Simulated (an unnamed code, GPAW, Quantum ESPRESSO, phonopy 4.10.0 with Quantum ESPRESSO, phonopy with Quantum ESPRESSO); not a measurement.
# SrAgH3 (Pm-3m): zone-centre modes from displaced atoms

Is this structure of SrAgH3 (Pm-3m) stable at the zone centre?

Program: Quantum ESPRESSO 7.5. Level of theory: DFT LDA, plane waves, GBRV ultrasoft pseudopotentials (first level). Results are calculated unless marked as measured.

The structure was built from a prototype and need not be the compound's stable phase.

## 1. The starting structure

Symmetry: Pm-3m, No. 221, cubic system. Conventional cell: a = 4.959 Å, b = 4.959 Å, c = 4.959 Å, α = 90.00°, β = 90.00°, γ = 90.00°. Nearest to Ag lie 12 H at 3.51 Å. Nearest to Sr lie 6 H at 2.48 Å. H has 2 Sr at 2.48 Å nearest. Farther neighbours are not listed.

## 2. A first look

A cheap run with smearing and empty bands tells whether the crystal has a gap, which sets the smearing width and the k meshes later on.

This step: DFT LDA, scalar-relativistic, plane waves, PAW; PAW set soft_1 (unnamed code).

File input.yaml:

```yaml
crystal:
  lattice:
    - [4.9588, 0.0, 0.0]
    - [0.0, 4.9588, 0.0]
    - [0.0, 0.0, 4.9588]
  atoms:
    - { symbol: Ag, position: [0.0, 0.0, 0.0] }
    - { symbol: Sr, position: [0.5, 0.5, 0.5] }
    - { symbol: H, position: [0.5, 0.5, 0.0] }
    - { symbol: H, position: [0.5, 0.0, 0.5] }
    - { symbol: H, position: [0.0, 0.5, 0.5] }
kpoints:
  mp_grid: { grid: [4, 4, 4] }
hamiltonian:
  xc: lda
  pseudopotentials: { kind: paw, paw: { folder: soft_1 }, xc_functional: pbe }
scf:
  occupations: { method: gaussian, width: 0.1 }
output:
  forces: true
  stress: true
  eigenvalues: true
```

Run with:

```console
> dft run input.yaml --threads 4 --pin off --max-ram 9216MiB --backend cpu --events-out ev --progress --plain --runs-dir out
```

Numbers of over 12 decimals in the logs are rounded to 6 here.

The log of the run:

```text
Engine: dft, x86_64-unknown-linux-gnu
Pseudopotentials: kind: paw
Pseudopotential: Ag, paw, valence charge 19, recommended cutoff 420 eV (normal), soft_1/Ag.paw
Pseudopotential: Sr, paw, valence charge 10, recommended cutoff 420 eV (normal), soft_1/Sr.paw
Pseudopotential: H, paw, valence charge 1, recommended cutoff 420 eV (normal), soft_1/H.paw
Functional definition: SPW92
  exchange = slater_x
  correlation = pw_c
Crystal: 5 atoms, lattice volume = 121.935 Å³
Basis set: ecut = 420 eV, 2373 PW (Γ)
Bands: 21, of which v1, the nominal top of the filled ones, is band 16 counted from 1 (15 counted from 0)
Symmetry: 48 space group operations
Space group: Pm-3m (ITA 221), of the structure as read, at distance tolerance 5.0e-5 Å
k-points: 10 of 64
Non-local potential: Ag, projectors of the file, l = 0: 3, l = 1: 2, l = 2: 2, l = 3: 1
Non-local potential: Sr, projectors of the file, l = 0: 3, l = 1: 2, l = 2: 2
[...]
--- Forces (eV/Å), atoms counted from 1 ---
  atom   1  Ag    -0.00000000     0.00000000    -0.00000000
  atom   2  Sr     0.00000000    -0.00000000     0.00000000
  atom   3  H      0.00000000    -0.00000000     0.00000000
  atom   4  H      0.00000000    -0.00000000    -0.00000000
  atom   5  H      0.00000000    -0.00000000     0.00000000
  max |Σ_I F_I| component: 3.52e-30 eV/Å
--- Stress (GPa, compression-positive) ---
       -5.626398       0.000000       0.000000
        0.000000      -5.626398       0.000000
        0.000000      -0.000000      -5.626398
  P = ⅓ Tr σ = -5.6264 GPa (-56.264 kbar)
--- Band table (eV; the first three rows and the last of 10) ---
  k-point 0: bands = [... 12 lower, -1.5432, -1.5432, 0.7720, 0.7720, 3.5572, 6.1315, 6.1315, 6.1315, ... 1 higher]
  k-point 1: bands = [... 12 lower, -1.5412, -1.3503, 0.6761, 0.7704, 3.0579, 5.8957, 5.8957, 6.6803, ... 1 higher]
  k-point 2: bands = [... 12 lower, -1.5392, -0.6210, 0.0291, 0.7690, 3.1104, 5.7005, 5.7005, 6.7949, ... 1 higher]
  k-point 9: bands = [... 12 lower, -1.4986, 1.3633, 1.3633, 1.3633, 2.3998, 3.8184, 3.8184, 3.8184, ... 1 higher]
[key lines of the parts left out:]
SCF converged after 11 iterations
Free energy (F): -10946.038906 eV
Fermi energy:    1.413448 eV
```

It took 0.91 s on 4 threads of Intel Xeon at 2.70GHz, shared host; peak memory 0.37 GiB.

Worked out from the results:

```
pressure          : -5.626 GPa
volume per atom   : 24.39 Å³
gap on the k-mesh : 0.1002 eV
```

A gap of 0.10 eV on this mesh is too small to trust, so smearing is kept; the start stands at -5.6 GPa.

## 3. Relaxing the cell, Quantum ESPRESSO LDA

A level has its own equilibrium cell, which is sought here; levels that aren't relaxed below take the first one's cell. Plane waves with GBRV ultrasoft potentials: the basis doesn't move with the atoms and converges with the cutoff.

This step: DFT LDA, plane waves, GBRV ultrasoft pseudopotentials (Quantum ESPRESSO 7.5).

File relax.py:

```python
import os
import numpy as np
from ase.io import read, write
from ase.calculators.espresso import Espresso, EspressoProfile
from ase.constraints import FixSymmetry
from ase.optimize import BFGS
from ase.filters import FrechetCellFilter

def calculator(label):
    return Espresso(profile=EspressoProfile(command='mpirun -n 4 pw.x -nk 4', pseudo_dir=os.path.abspath('pseudo')), directory=label,
                    pseudopotentials={'Ag': 'Ag.upf', 'Sr': 'Sr.upf', 'H': 'H.upf'}, kpts=(6, 6, 6),
                    input_data=dict(ecutwfc=54.0, ecutrho=324.0, occupations='smearing', smearing='fd', degauss=0.00735, conv_thr=1e-10,
                                    mixing_beta=0.7, electron_maxstep=200, tprnfor=True, tstress=True))

atoms = read('POSCAR')
atoms.set_constraint(FixSymmetry(atoms, symprec=1e-3))
atoms.calc = calculator('relax')
opt = BFGS(FrechetCellFilter(atoms), trajectory='relax.traj')
if not opt.run(fmax=0.002, steps=80):
    raise RuntimeError('relaxation not converged')
print('cell', atoms.cell.cellpar().round(4), 'volume per atom', round(atoms.get_volume() / len(atoms), 4))
```

File POSCAR:

```
Ag Sr H 
 1.0000000000000000
     4.9588000000000001    0.0000000000000000    0.0000000000000000
     0.0000000000000000    4.9588000000000001    0.0000000000000000
     0.0000000000000000    0.0000000000000000    4.9588000000000001
 Ag  Sr  H  
   1   1   3
Direct
  0.0000000000000000  0.0000000000000000  0.0000000000000000
  0.5000000000000000  0.5000000000000000  0.5000000000000000
  0.5000000000000000  0.5000000000000000  0.0000000000000000
  0.5000000000000000  0.0000000000000000  0.5000000000000000
  0.0000000000000000  0.5000000000000000  0.5000000000000000
```

Run with:

```console
> python relax.py
```

The log of the run:

```text
[clock times left out]
Step          Energy          fmax
BFGS:    0    -5022.120353        0.863225
BFGS:    1    -5022.151970        0.853505
BFGS:    2    -5022.606924        0.668067
BFGS:    3    -5022.936407        0.433840
BFGS:    4    -5023.108836        0.143297
BFGS:    5    -5023.125207        0.023166
BFGS:    6    -5023.125853        0.001032
cell [ 4.3133  4.3133  4.3133 90.     90.     90.    ] volume per atom 16.05
```

Hardware: 4 MPI ranks.

The steps of the relaxation:

```tsv
step	energy less that of the first step (eV)	volume (Å³)
1	0.0000	121.94
2	-0.0316	121.04
3	-0.4866	107.35
4	-0.8161	95.21
5	-0.9885	84.44
6	-1.0049	79.59
7	-1.0055	80.25
```

```tsv
cell as run	before	after	change
a (Å)	4.959	4.313	-13.0 %
b (Å)	4.959	4.313	-13.0 %
c (Å)	4.959	4.313	-13.0 %
volume (Å³/atom)	24.39	16.05	-34.2 %
```

Final coordinates:

```
CELL_PARAMETERS angstrom
4.31335 0.00000 0.00000
0.00000 4.31335 0.00000
0.00000 0.00000 4.31335
ATOMIC_POSITIONS crystal
Ag 0.00000 0.00000 0.00000
Sr 0.50000 0.50000 0.50000
H 0.50000 0.50000 0.00000
H 0.50000 0.00000 0.50000
H 0.00000 0.50000 0.50000
```

Worked out from the results:

- volume per atom: 16.05 Å³

The cutoff is raised for this step, since the stress converges more slowly than the forces and a low one would shrink the cell.

## 4. Displaced cells, Quantum ESPRESSO LDA (own cell)

At the zone centre all cells move alike, so single atoms of the unit cell are moved, by 0.02 Å along the few directions that symmetry leaves unlike.

File forces.py:

```python
import os
import numpy as np
from ase.io import read, write
from ase.calculators.espresso import Espresso, EspressoProfile
from glob import glob

def calculator(label):
    return Espresso(profile=EspressoProfile(command='mpirun -n 4 pw.x -nk 4', pseudo_dir=os.path.abspath('pseudo')), directory=label,
                    pseudopotentials={'Ag': 'Ag.upf', 'Sr': 'Sr.upf', 'H': 'H.upf'}, kpts=(6, 6, 6),
                    input_data=dict(ecutwfc=40.0, ecutrho=240.0, occupations='smearing', smearing='fd', degauss=0.00735, conv_thr=1e-10,
                                    mixing_beta=0.7, electron_maxstep=200, tprnfor=True, tstress=False))

forces = []
for name in sorted(glob('POSCAR-*')):
    atoms = read(name, format='vasp')
    atoms.calc = calculator(name.replace('POSCAR', 'disp'))
    forces.append(atoms.get_forces())
    print(name, 'energy', round(atoms.get_potential_energy(), 6), 'eV  largest force', round(float(abs(forces[-1]).max()), 5), 'eV/A', flush=True)
np.save('forces.npy', np.array(forces))
```

File POSCAR:

```
Ag Sr H 
 1.0000000000000000
     4.3133495000000019    0.0000000000000000    0.0000000000000000
     0.0000000000000000    4.3133495000000019    0.0000000000000000
     0.0000000000000000    0.0000000000000000    4.3133495000000019
 Ag  Sr  H  
   1   1   3
Direct
  0.0000000000000000  0.0000000000000000  0.0000000000000000
  0.5000000000000000  0.5000000000000000  0.5000000000000000
  0.5000000000000000  0.5000000000000000  0.0000000000000000
  0.5000000000000000  0.0000000000000000  0.5000000000000000
  0.0000000000000000  0.5000000000000000  0.5000000000000000
```

File displace.py:

```python
import phonopy
from phonopy.interface.calculator import read_crystal_structure, write_supercells_with_displacements

cell, info = read_crystal_structure('POSCAR', interface_mode='vasp')
ph = phonopy.Phonopy(cell, supercell_matrix=[1, 1, 1], primitive_matrix='P')
ph.generate_displacements(distance=0.02)
write_supercells_with_displacements('vasp', ph.supercell, ph.supercells_with_displacements)
ph.save('phonopy_disp.yaml')
print(len(ph.supercells_with_displacements), 'displaced supercells of', len(ph.supercell), 'atoms')
```

Run with:

```console
> python displace.py
> python forces.py
```

The log of the run:

```text
POSCAR-001 energy -5023.083826 eV  largest force 0.02589 eV/A
POSCAR-002 energy -5023.081731 eV  largest force 0.18793 eV/A
POSCAR-003 energy -5023.082866 eV  largest force 0.12902 eV/A
```

The largest force components lie between 0.026 and 0.19 eV/Å. The forces are taken at 40 Ry, well under the cutoff of the relaxation, so they carry a larger basis error.

## 5. Force constants by phonopy, Quantum ESPRESSO LDA (own cell)

Forces over shifts give the constants, symmetry fills in the rest, and the drift of the forces is removed so that the acoustic modes vanish at Γ.

File phonons.py:

```python
import numpy as np
import phonopy

ph = phonopy.load('phonopy_disp.yaml', produce_fc=False, is_nac=False)
f = np.load('forces.npy')
ph.forces = f - f.mean(axis=1, keepdims=True)
ph.produce_force_constants()
ph.symmetrize_force_constants()
ph.run_qpoints([[0, 0, 0]])
print('THz', np.round(ph.qpoints.frequencies[0], 3))
ph.set_irreps([0, 0, 0], degeneracy_tolerance=0.05)
ph.show_irreps()
```

Run with:

```console
> python phonons.py
```

The log of the run:

```text
THz [-20.328 -20.328 -20.328 -19.383 -19.383 -19.383  -0.     -0.      0.
   2.009   2.009   2.009  47.292  47.292  47.292]

-------------------------------
  Irreducible representations
-------------------------------
q-point: [0. 0. 0.]
Point group: m-3m
Point group at q-point: m-3m

Original rotation matrices:

     1         2         3         4         5         6
 --------  --------  --------  --------  --------  --------
  1  0  0  -1  0  0   0 -1  0   0  1  0  -1  0  0   1  0  0
  0  1  0   0 -1  0   1  0  0  -1  0  0   0 -1  0   0  1  0
  0  0  1   0  0 -1   0  0  1   0  0 -1   0  0  1   0  0 -1

     7         8         9        10        11        12
 --------  --------  --------  --------  --------  --------
  0  1  0   0 -1  0   1  0  0  -1  0  0   0 -1  0   0  1  0
 -1  0  0   1  0  0   0 -1  0   0  1  0  -1  0  0   1  0  0
  0  0  1   0  0 -1   0  0 -1   0  0  1   0  0 -1   0  0  1

    13        14        15        16        17        18
 --------  --------  --------  --------  --------  --------
 -1  0  0   1  0  0   0  1  0   0 -1  0   0  0  1   0  0 -1
  0  1  0   0 -1  0   1  0  0  -1  0  0   1  0  0  -1  0  0
  0  0 -1   0  0  1   0  0 -1   0  0  1   0  1  0   0 -1  0

    19        20        21        22        23        24
 --------  --------  --------  --------  --------  --------
  0  0  1   0  0 -1   0  0  1   0  0 -1   0  0  1   0  0 -1
  0 -1  0   0  1  0  -1  0  0   1  0  0   0  1  0   0 -1  0
  1  0  0  -1  0  0   0 -1  0   0  1  0  -1  0  0   1  0  0

    25        26        27        28        29        30
 --------  --------  --------  --------  --------  --------
  0  0 -1   0  0  1   0  0 -1   0  0  1   0  0 -1   0  0  1
  1  0  0  -1  0  0   0 -1  0   0  1  0  -1  0  0   1  0  0
  0 -1  0   0  1  0  -1  0  0   1  0  0   0  1  0   0 -1  0

    31        32        33        34        35        36
 --------  --------  --------  --------  --------  --------
  0  0 -1   0  0  1   0  1  0   0 -1  0   1  0  0  -1  0  0
[...]
37        38        39        40        41        42
 --------  --------  --------  --------  --------  --------
[...]
43        44        45        46        47        48
 --------  --------  --------  --------  --------  --------
[...]
Transformation matrix:

 1.000  0.000  0.000
 0.000  1.000  0.000
 0.000  0.000  1.000

Rotation matrices after transformation matrix:

     E         i        C4        S4       C4^2       sgh
 --------  --------  --------  --------  --------  --------
[...]
C4        S4       C4^2       sgh       C2        sgd
 --------  --------  --------  --------  --------  --------
[...]
C4^2       sgh       C2        sgd       C3        S6
 --------  --------  --------  --------  --------  --------
[...]
C2        sgd       C3        S6        C4        S4
 --------  --------  --------  --------  --------  --------
[...]
C3        S6        C2        sgd       C3        S6
 --------  --------  --------  --------  --------  --------
[...]
C4        S4        C3        S6        C4        S4
 --------  --------  --------  --------  --------  --------
[...]
0  1  0   0 -1  0   0  0  1   0  0 -1   0  0  1   0  0 -1
  1  0  0  -1  0  0   1  0  0  -1  0  0   0 -1  0   0  1  0

    C3        S6        C2        sgd       C3        S6
 --------  --------  --------  --------  --------  --------
  0 -1  0   0  1  0  -1  0  0   1  0  0   0 -1  0   0  1  0
  0  0  1   0  0 -1   0  0  1   0  0 -1   0  0 -1   0  0  1
 -1  0  0   1  0  0   0  1  0   0 -1  0   1  0  0  -1  0  0

    C2        sgd       C3        S6        C4        S4
 --------  --------  --------  --------  --------  --------
 -1  0  0   1  0  0   0  1  0   0 -1  0   1  0  0  -1  0  0
  0  0 -1   0  0  1   0  0 -1   0  0  1   0  0 -1   0  0  1
  0 -1  0   0  1  0  -1  0  0   1  0  0   0  1  0   0 -1  0

Character table:

  1 ( -20.328): T2u
    ( 3,   0.0) ( 3, 180.0) ( 1, 180.0) ( 1,   0.0) ( 1, 180.0) ( 1,   0.0)
    ( 1, 180.0) ( 1,   0.0) ( 1, 180.0) ( 1,   0.0) ( 1,   0.0) ( 1, 180.0)
    ( 1, 180.0) ( 1,   0.0) ( 1,   0.0) ( 1, 180.0) ( 0,   0.0) ( 0,   0.0)
    ( 1,   0.0) ( 1, 180.0) ( 0,   0.0) ( 0,   0.0) ( 1, 180.0) ( 1,   0.0)
    ( 0,   0.0) ( 0,   0.0) ( 1,   0.0) ( 1, 180.0) ( 0,   0.0) ( 0,   0.0)
    ( 1, 180.0) ( 1,   0.0) ( 0,   0.0) ( 0,   0.0) ( 1, 180.0) ( 1,   0.0)
    ( 0,   0.0) ( 0,   0.0) ( 1,   0.0) ( 1, 180.0) ( 0,   0.0) ( 0,   0.0)
    ( 1,   0.0) ( 1, 180.0) ( 0,   0.0) ( 0,   0.0) ( 1, 180.0) ( 1,   0.0)

  4 ( -19.383): T1u
    ( 3,   0.0) ( 3, 180.0) ( 1,   0.0) ( 1, 180.0) ( 1, 180.0) ( 1,   0.0)
    ( 1,   0.0) ( 1, 180.0) ( 1, 180.0) ( 1,   0.0) ( 1, 180.0) ( 1,   0.0)
    ( 1, 180.0) ( 1,   0.0) ( 1, 180.0) ( 1,   0.0) ( 0,   0.0) ( 0,   0.0)
    ( 1, 180.0) ( 1,   0.0) ( 0,   0.0) ( 0,   0.0) ( 1,   0.0) ( 1, 180.0)
    ( 0,   0.0) ( 0,   0.0) ( 1, 180.0) ( 1,   0.0) ( 0,   0.0) ( 0,   0.0)
    ( 1,   0.0) ( 1, 180.0) ( 0,   0.0) ( 0,   0.0) ( 1,   0.0) ( 1, 180.0)
    ( 0,   0.0) ( 0,   0.0) ( 1, 180.0) ( 1,   0.0) ( 0,   0.0) ( 0,   0.0)
    ( 1, 180.0) ( 1,   0.0) ( 0,   0.0) ( 0,   0.0) ( 1,   0.0) ( 1, 180.0)

  7 (  -0.000): T1u
[...]
10 (   2.009): T1u
[...]
13 (  47.292): T1u
    ( 3,   0.0) ( 3, 180.0) ( 1,   0.0) ( 1, 180.0) ( 1, 180.0) ( 1,   0.0)
    ( 1,   0.0) ( 1, 180.0) ( 1, 180.0) ( 1,   0.0) ( 1, 180.0) ( 1,   0.0)
    ( 1, 180.0) ( 1,   0.0) ( 1, 180.0) ( 1,   0.0) ( 0,   0.0) ( 0,   0.0)
    ( 1, 180.0) ( 1,   0.0) ( 0,   0.0) ( 0,   0.0) ( 1,   0.0) ( 1, 180.0)
    ( 0,   0.0) ( 0,   0.0) ( 1, 180.0) ( 1,   0.0) ( 0,   0.0) ( 0,   0.0)
    ( 1,   0.0) ( 1, 180.0) ( 0,   0.0) ( 0,   0.0) ( 1,   0.0) ( 1, 180.0)
    ( 0,   0.0) ( 0,   0.0) ( 1, 180.0) ( 1,   0.0) ( 0,   0.0) ( 0,   0.0)
    ( 1, 180.0) ( 1,   0.0) ( 0,   0.0) ( 0,   0.0) ( 1,   0.0) ( 1, 180.0)
```

Worked out from the results:

```yaml
highest_optical_zone_centre_mode_no_lo_to_term: 1578 cm⁻¹
lowest_optical_zone_centre_mode: -678.1 cm⁻¹
```

No LO-TO term; unit eigenvectors of the mass-weighted matrix. The modes at Γ (shares of kinetic energy by element, %) (negative means imaginary):

```tsv
mode	frequency (cm⁻¹)	symmetry	Ag %	Sr %	H %
1	-678.1	T2u	0	0	100
2	-678.1	T2u	0	0	100
3	-678.1	T2u	0	0	100
4	-646.5	T1u	1	0	99
5	-646.5	T1u	1	0	99
6	-646.5	T1u	1	0	99
7	0.0	T1u	54	44	2
8	0.0	T1u	54	44	2
9	0.0	T1u	54	44	2
10	67.0	T1u	44	55	1
11	67.0	T1u	44	55	1
12	67.0	T1u	44	55	1
13	1577.5	T1u	0	1	99
14	1577.5	T1u	0	1	99
15	1577.5	T1u	0	1	99
```

Displacements in mode 3 (-678.1 cm⁻¹), the largest set to 1:
```
Ag1  0.00  0.00  0.00
Sr2  0.00  0.00  0.00
H3  -0.01  1.00  0.00
H4   0.01  0.00 -0.18
H5   0.00 -1.00  0.18
```

Displacements in mode 14 (1577.5 cm⁻¹), the largest set to 1:
```
Ag1  0.00  0.00  0.00
Sr2  0.00  0.00 -0.01
H3   0.00  0.00  1.00
H4   0.00  0.03  0.00
H5   0.00  0.00  0.00
```

The lowest optical mode at Γ is imaginary, 678i cm⁻¹.

## 6. Forces on displaced atoms, GPAW LDA dzp

Atomic orbitals (dzp) on a grid make a smaller and less complete basis than plane waves.

This step: DFT LDA, scalar-relativistic, numerical atomic orbitals (dzp), GPAW PAW setups (GPAW 26.7.0).

File forces.py:

```python
import os
import numpy as np
from ase.io import read, write
from gpaw import GPAW, FermiDirac
from glob import glob
from ase.parallel import parprint, world

def calculator(label):
    return GPAW(mode='lcao', basis='dzp', h=0.14, xc='LDA', kpts={'size': (8, 8, 8), 'gamma': True},
                occupations=FermiDirac(0.1), convergence={'density': 1e-7}, maxiter=200, txt=label + '.txt')

forces = []
for name in sorted(glob('POSCAR-*')):
    atoms = read(name, format='vasp')
    atoms.calc = calculator(name.replace('POSCAR', 'disp'))
    forces.append(atoms.get_forces())
    parprint(name, 'energy', round(atoms.get_potential_energy(), 6), 'eV  largest force', round(float(abs(forces[-1]).max()), 5), 'eV/A', flush=True)
if world.rank == 0:
    np.save('forces.npy', np.array(forces))
```

POSCAR is that of step 4.

displace.py is that of step 4.

Run with:

```console
> python displace.py
> mpirun -n 4 gpaw python forces.py
```

The log of the run:

```text
POSCAR-001 energy -13.460368 eV  largest force 0.0325 eV/A
POSCAR-002 energy -13.458137 eV  largest force 0.18631 eV/A
```

The run was cut off at its time limit.

The time allotted to this level ran out, so this level gives no phonons.

## 7. Outcome

```json
{
  "space group after relaxation": "Pm-3m",
  "highest optical zone-centre mode (no LO-TO term) (first level)": "1578 cm⁻¹"
}
```

With Quantum ESPRESSO LDA the optical modes of SrAgH3 at the zone centre run from 678i to 1578 cm⁻¹, so the structure is a saddle point at this level. Without the LO-TO term the highest polar mode is the transverse one. No phonons were obtained from GPAW LDA dzp. No LO-TO term was added to the displaced-cell results, so polar modes near Γ lack their splitting. These are harmonic frequencies at zero temperature: anharmonic shifts and linewidths and thermal expansion are left out. The unnamed code's run uses PAW files made for PBE under another functional. The structure is a hypothetical one, built on a prototype.

[Host names and launcher messages were left out of these logs when they were recorded.]

[Logs are printed without paths, hosts, clocks, repeated set-up lines and the standing remarks that a program may print on its own settings, such as how far it seeks lower states.]

[Hosts, paths, dates, database ids (printed as entryN), source tags and the programs' standing remarks are cut or masked in the printed files.]
